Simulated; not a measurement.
# Simulated STM of Hf2CF2 MXene, 2 layers, AB, part 3 of 4

Aim: Tersoff-Hamann images and vacuum spectra of Hf2CF2 MXene, 2 layers, AB.

Plane-wave DFT, LDA, built-in PAW (the session's first sound run).

So far. Step 2 (Relaxation): The lattice constant a goes from 3.289 to 3.204 Å.

## 3. Band densities for the images (continued)

Level of this step: plane-wave DFT, LDA, built-in PAW; Tersoff-Hamann images.

The local density of states 4 A over the top atom by energy, zero at the Fermi level; values in e/(Å³ eV):

| energy (eV) | mean over the cell | over F (atom 10) | over Hf (atom 9) | over C (atom 8) |
| --- | --- | --- | --- | --- |
| -2.90 | 0 | 0 | 0 | 0 |
| -2.70 | 0 | 0 | 0 | 0 |
| -2.30 | 9.9e-9 | 1.3e-8 | 5.7e-9 | 1.2e-8 |
| -2.10 | 1.8e-8 | 2.2e-8 | 1.1e-8 | 2.0e-8 |
| -1.70 | 2.7e-8 | 3.5e-8 | 1.9e-8 | 2.9e-8 |
| -1.50 | 2.9e-8 | 3.5e-8 | 2.3e-8 | 2.8e-8 |
| -1.10 | 4.4e-8 | 5.9e-8 | 3.3e-8 | 4.3e-8 |
| -0.90 | 5.1e-8 | 6.5e-8 | 4.2e-8 | 4.8e-8 |
| -0.50 | 8.4e-8 | 1.0e-7 | 7.0e-8 | 7.8e-8 |
| -0.30 | 6.2e-8 | 6.7e-8 | 6.0e-8 | 6.0e-8 |
| -0.10 | 1.4e-7 | 1.5e-7 | 1.4e-7 | 1.4e-7 |
| 0.30 | 2.2e-7 | 2.6e-7 | 1.9e-7 | 2.1e-7 |
| 0.50 | 6.8e-7 | 7.7e-7 | 6.1e-7 | 6.6e-7 |
| 0.90 | 1.1e-6 | 1.2e-6 | 1.0e-6 | 1.1e-6 |
| 1.10 | 2.6e-6 | 2.8e-6 | 2.5e-6 | 2.5e-6 |
| 1.50 | 9.5e-5 | 9.6e-5 | 9.6e-5 | 9.5e-5 |
| 1.70 | 2.4e-4 | 2.4e-4 | 2.4e-4 | 2.4e-4 |
| 2.10 | 1.5e-4 | 1.5e-4 | 1.5e-4 | 1.5e-4 |
| 2.30 | 1.1e-4 | 1.1e-4 | 1.1e-4 | 1.1e-4 |
| 2.70 | 5.5e-5 | 5.6e-5 | 5.7e-5 | 5.4e-5 |
| 2.90 | 1.6e-4 | 1.6e-4 | 1.6e-4 | 1.6e-4 |

States from -2.5 to 0 eV. Planar mean of the window's density against height over the top atom:

| height over the top atom (Å) | planar mean of the window's density (e/Å³) |
| --- | --- |
| 1.50 | 1.3e-4 |
| 1.75 | 5.9e-5 |
| 2.00 | 2.7e-5 |
| 2.25 | 1.3e-5 |
| 2.50 | 6.3e-6 |
| 2.75 | 3.1e-6 |
| 3.00 | 1.6e-6 |
| 3.25 | 8.1e-7 |
| 3.50 | 4.2e-7 |
| 3.75 | 2.2e-7 |
| 4.00 | 1.2e-7 |
| 4.25 | 6.2e-8 |
| 4.50 | 3.4e-8 |
| 4.75 | 1.8e-8 |
| 5.00 | 1.0e-8 |
| 5.25 | 5.6e-9 |
| 5.50 | 3.1e-9 |
| 5.75 | 1.8e-9 |
| 6.00 | 1.0e-9 |
| 6.25 | 5.7e-10 |
| 6.50 | 3.3e-10 |
| 6.75 | 1.9e-10 |
| 7.00 | 1.1e-10 |

Projected DOS per atom over height of the atomic layer and energy from the Fermi level. Layers: F Hf C Hf F F Hf C Hf F from below.

Ten even steps from '_' (0.00 states/eV) to '@' (2.18 states/eV), each cell a mean:
```
__%%..%%____%%..%%__
__%%..%%____%%..%%__
__##__%%____%%__##__
__==__==____==__==__
__--__::____::__--__
__::__::____::__::__
__::__::____::__::__
__::__::____::__::__
__::__::____::__::__
__..__..____..__..__
__..__..____..__..__
__..__..____..__..__
__..__..____..__..__
__..__..____..__..__
__..__..____..__..__
____________________
____________________
____..________..____
__--%%--____--%%--__
__--@@--____--@@--__
__::**::____::**::__
..::**::....::**::..
```
Columns: height of the atomic layer (Å) from 8.5 to 21.4 (not evenly spaced); rows upwards: energy from the Fermi level (eV) from -4.97 to 3.5.

Band density in the ca plane at fractional y = 0.667, with atoms of F and Hf and C within 0.2 Å of it.

Ten steps, logarithmic in the rise over the least value, from '0' (0.000 Å⁻³) to '9' (0.062 Å⁻³), each cell a mean:
```
00000000000000000001367987677777642100001234
00000000000000000001368987677777532100001333
00000000000000000001346888777888653100001235
00000000000000000024553678778899864210000246
00000000000000000147984467788888875310001246
00000000000000000148995467788888975310001246
00000000000000000125663577778898864210000246
00000000000000000012345788777888753100001245
```
Columns run along c (16.0 Å, from fractional 0.04 to 0.57 of the cell), rows up along a (3.2 Å). Atoms in or near the plane, at fractional coordinates: F at (0.28, 0.33), Hf at (0.41, 0.33).

Band density in the ca plane at fractional y = 0.667, with atoms of F and Hf and C within 0.2 Å of it.

Ten steps, logarithmic in the rise over the least value, from '0' (0.00 × 1e-2 Å⁻³) to '9' (8.80 × 1e-2 Å⁻³), each cell a mean:
```
00000000000000000001357987677777532100001234
00000000000000000001368987677777531100001333
00000000000000000001346788777888653100001235
00000000000000000024553678778898764210000246
00000000000000000147994477788888875310001246
00000000000000000148995467788888975310001246
00000000000000000125663578778898864210000246
00000000000000000012345788777888753100000235
```
Columns run along c (16.0 Å, from fractional 0.04 to 0.57 of the cell), rows up along a (3.2 Å). Atoms in or near the plane, at fractional coordinates: F at (0.28, 0.33), Hf at (0.41, 0.33).

Band density in the ca plane at fractional y = 0.667, with atoms of F and Hf and C within 0.2 Å of it.

Ten steps, logarithmic in the rise over the least value, from '0' (0.00 Å⁻³) to '9' (0.13 Å⁻³), each cell a mean:
```
00000000000000000001357887677777532100001334
00000000000000000001368986677777531100012343
00000000000000000001346788777888653100001235
00000000000000000124553678888898764210000246
00000000000000000148995478888888975310000246
00000000000000000248995478888888985310000246
00000000000000000125663578888888864310000246
00000000000000000012345788777888653210000235
```
Columns run along c (16.0 Å, from fractional 0.04 to 0.57 of the cell), rows up along a (3.2 Å). Atoms in or near the plane, at fractional coordinates: F at (0.28, 0.33), Hf at (0.41, 0.33).

By hand: a state at energy E under a flat barrier decays with κ = 0.512 √(barrier in eV) Å⁻¹. For the window at +1 V the mean barrier is 3.74 − (+0.50) = 3.24 eV, so κ = 0.92 Å⁻¹ for states at the zone centre; the fit gives 1.00 Å⁻¹. It is larger, as for states with momentum along the surface, which decay faster.

Over the biases and setpoints the corrugation runs from 0.0058 to 0.54 Å.

## 4. Another functional: hamiltonian.xc = "rpbe"

This step: plane-wave DFT, RPBE, built-in PAW; Tersoff-Hamann images, but for the change named below.

The geometry is kept and the functional is RPBE; other changes against the main runs: but for the change named below files.

The input, input.yaml:

```yaml
crystal:
  lattice:
    - [3.2035570476, 0.0, 0.0]
    - [-1.6017785238, 2.7743617857, 0.0]
    - [0.0, 0.0, 29.8703520244]
  atoms:
    - { symbol: F, position: [0.3333333333, 0.6666666667, 0.284563101] }
    - { symbol: Hf, position: [0.6666666667, 0.3333333333, 0.3283145554] }
    - { symbol: C, position: [0.0, 0.0, 0.3682678756] }
    - { symbol: Hf, position: [0.3333333333, 0.6666666667, 0.4082231797] }
    - { symbol: F, position: [0.6666666667, 0.3333333333, 0.4519769701] }
    - { symbol: F, position: [0.6666666667, 0.3333333333, 0.5480230299] }
    - { symbol: Hf, position: [0.0, 0.0, 0.5917768203] }
    - { symbol: C, position: [0.3333333333, 0.6666666667, 0.6317321244] }
    - { symbol: Hf, position: [0.6666666667, 0.3333333333, 0.6716854446] }
    - { symbol: F, position: [0.0, 0.0, 0.715436899] }
kpoints:
  mp_grid: { grid: [24, 24, 1] }
hamiltonian:
  xc: rpbe
scf:
  occupations: { method: fermi_dirac, width: 0.05 }
  convergence: { dr2_threshold: 1.0e-09 }
  n_extra_bands: 18
efield:
  axis: 3
  dipole_correction: true
  ramp_position: 0.97
  ramp_width: 0.06
output:
  band_densities: [{ e_range: [-1.5, 0] }, { e_range: [0, 1.5] }]
  write_potential: true
  write_density: true
  volumetric_format: npy
basis:
  ecutwfc: "600 eV"
```

Launch:

```
dft run input.yaml --threads 4 --pin off --max-ram 6144MiB --backend cpu --events-out ev --progress --plain --runs-dir out
```

Numbers of over 12 decimals in the logs are rounded to 6 here.

Output:

```text
[...]
Crystal: 10 atoms, lattice volume = 265.482 Å³
Basis set: ecut = 600 eV, 8831 PW (Γ)
Bands: 88, of which v1, the nominal top of the filled ones, is band 70 counted from 1 (69 counted from 0)
Symmetry: 6 space group operations
k-points: 61 of 576 (time reversal used)
[...]
SCF iter   1: F=—  HF=-66691.255182 eV  |F-HF|=—  |Δ(HF+E_count)|=         —  Δρ=6.39e-3  dr2=1.39e-1  ethr=1.77e-3  p=0.000 e·Å  D=2.10e-13 V/Å  ΔV_dip=-0.00 eV  dr2_dipole=1.18e-7  V_vac-E_F(+/−)=3.32/3.32 eV  ⟨swp⟩=6.2  Hψ=19135  notcnv=0  defer=234
[...]
SCF iter  10: F=-66691.210460 eV  HF=-66691.210460 eV  |F-HF|=9.46e-10  |Δ(HF+E_count)|=   3.96e-9  Δρ=3.57e-7  dr2=1.35e-10  ethr=1.00e-12  p=-0.000 e·Å  D=-3.94e-9 V/Å  ΔV_dip=0.00 eV  dr2_dipole=2.64e-14  V_vac-E_F(+/−)=3.12/3.12 eV  ⟨swp⟩=13.1  Hψ=19599  notcnv=0
SCF 1 converged in 10 iterations: F = -66691.210460 eV  dr2 = 1.35e-10
[...]
SCF converged after 10 iterations
Free energy (F): -66691.210460 eV
[...]
Internal energy: -66691.193257 eV  (E = F + TS)
E sigma→0 (E₀):  -66691.201858 eV
Entropy (-TS):   -0.017202 eV (-1.720 meV/atom)
Fermi energy:    6.994033 eV
Dipole field:    D = 0.000000 V/Å  (p = 0.000000 e·Å, saw-weighted, corrected)
Work function:   Φ+ = 3.1184 eV   Φ− = 3.1185 eV
[...]
--- Band table (eV; the first three rows and the last of 61) ---
  k-point 0: bands = [... 66 lower, 3.5019, 3.5019, 7.2324, 7.2324, 7.2324, 7.2324, 7.5074, 7.5205, ... 14 higher]
  k-point 1: bands = [... 66 lower, 3.4911, 3.4958, 7.1361, 7.1400, 7.2769, 7.2771, 7.5209, 7.5336, ... 14 higher]
  k-point 2: bands = [... 66 lower, 3.4753, 3.4797, 6.8918, 6.8985, 7.4091, 7.4095, 7.5703, 7.5845, ... 14 higher]
  k-point 60: bands = [... 66 lower, 3.0274, 3.0274, 7.4360, 7.4360, 8.3344, 8.3563, 8.3563, 8.3866, ... 14 higher]
--- Band densities, each state counted as filled ---
  window                                       electrons  max residual (eV)  cut levels
  e_range: [-1.5, 0]                            2.645833             3.7e-6           0
  e_range: [0, 1.5]                             3.531250             3.9e-4           0
```

Elapsed: 85 s, on 4 threads of Arm Neoverse V2, shared host; peak memory 2.8 GiB; 5.6 min of CPU time.

Numbers from this step:

```
energy at zero smearing   : -66691.2019 eV
work function, upper face : 3.118 eV
dipole along the normal   : 2.73e-7 e·Å
decay constant at -1.5 V  : 1.183 Å⁻¹
decay constant at +1.5 V  : 0.7260 Å⁻¹
```

Tip height over the top atom over a1 and a2. Constant current at the density 6.490e-06 e/Å^3, sample bias -1.5 V.

Values in Å, 12 rows by 16 columns, each cell a mean:
```
2.71 2.69 2.65 2.60 2.53 2.45 2.38 2.34 2.35 2.40 2.48 2.55 2.62 2.67 2.70 2.72
2.67 2.64 2.59 2.52 2.45 2.38 2.33 2.32 2.36 2.43 2.51 2.57 2.63 2.66 2.68 2.69
2.60 2.56 2.50 2.43 2.36 2.31 2.29 2.31 2.36 2.43 2.50 2.56 2.60 2.63 2.64 2.63
2.50 2.46 2.40 2.34 2.30 2.27 2.28 2.31 2.36 2.42 2.48 2.52 2.55 2.56 2.56 2.54
2.40 2.36 2.33 2.30 2.28 2.28 2.29 2.32 2.35 2.39 2.43 2.45 2.47 2.47 2.46 2.44
2.35 2.34 2.33 2.33 2.33 2.33 2.33 2.33 2.34 2.36 2.37 2.38 2.39 2.38 2.37 2.36
2.37 2.39 2.41 2.42 2.41 2.40 2.38 2.36 2.34 2.33 2.33 2.33 2.33 2.33 2.34 2.35
2.46 2.49 2.51 2.51 2.50 2.47 2.43 2.39 2.35 2.32 2.31 2.31 2.32 2.34 2.38 2.42
2.57 2.59 2.60 2.59 2.56 2.52 2.47 2.41 2.36 2.32 2.31 2.33 2.36 2.42 2.47 2.52
2.65 2.66 2.66 2.64 2.60 2.54 2.48 2.41 2.36 2.33 2.34 2.38 2.43 2.51 2.57 2.61
2.70 2.70 2.69 2.65 2.60 2.54 2.46 2.39 2.35 2.34 2.38 2.44 2.52 2.59 2.64 2.68
2.72 2.71 2.69 2.64 2.58 2.51 2.43 2.37 2.34 2.37 2.43 2.51 2.58 2.64 2.69 2.71
```
Columns: a1 from 0 to 0.963; rows upwards: a2 from 0 to 0.963.

Tip height over the top atom over a1 and a2. Constant current at the density 1.139e-04 e/Å^3, sample bias +1.5 V.

Ten even steps from '_' (2.38 Å) to '@' (2.61 Å):
```
@@@@@@@@%%####**++====----------====++**####%%@@@@@@@@
@@@@@@%%%%##****++====--------====++****##%%%%@@@@@@@@
@@@@%%%%####**++====----------====++**####%%%%@@@@@@@@
%%%%%%####**++++====--------====++++**####%%%%%%@@@@@@
%%######**++++====----------====++++**######%%%%%%%%%%
####****++++======--------======++++****########%%####
******++++======----------======++++******############
++++++========------------========++++++**************
++========------------------========++++++++++++++++++
======------------------------========================
------------------------------------------------------
------------------------------------------------------
------------======------------::::::::::::::::::::::::
--------============--------::::::..............::::::
----==================----::::......________......::::
--======++++++++======----::::....__________....::::--
====++++++++++++++====----::....____________....::----
++++************++++==----::..______________..::----==
++****######****++++==----::..____________..::----==++
**############****++==----::..__________..::----==++**
####%%%%%%######**++==----::..________..::----==++**##
%%%%%%%%%%%%####**++==----::..........::----==++**####
%%@@@@@@%%%%####**++==----::........::----==++**####%%
@@@@@@@@@@%%%%##**++==----::::..::::----==++**##%%%%@@
@@@@@@@@@@%%####**++==----::::::::----==++**####%%@@@@
@@@@@@@@@@%%####**++==----::::::----==++**####%%@@@@@@
@@@@@@@@%%%%##**++++==------------==++++**##%%%%@@@@@@
```
Columns: a1 from 0 to 0.963; rows upwards: a2 from 0 to 0.963.

The work function comes to 3.12 eV, -0.62 eV from the first level.

(Continued in part 4 of 4.)

[Logs are printed without paths, hosts, clocks, repeated set-up lines and the standing remarks that a program may print on its own settings, such as how far it seeks lower states.]

[Hosts, paths, dates, database ids (printed as entryN), source tags and the programs' standing remarks are cut or masked in the printed files.]
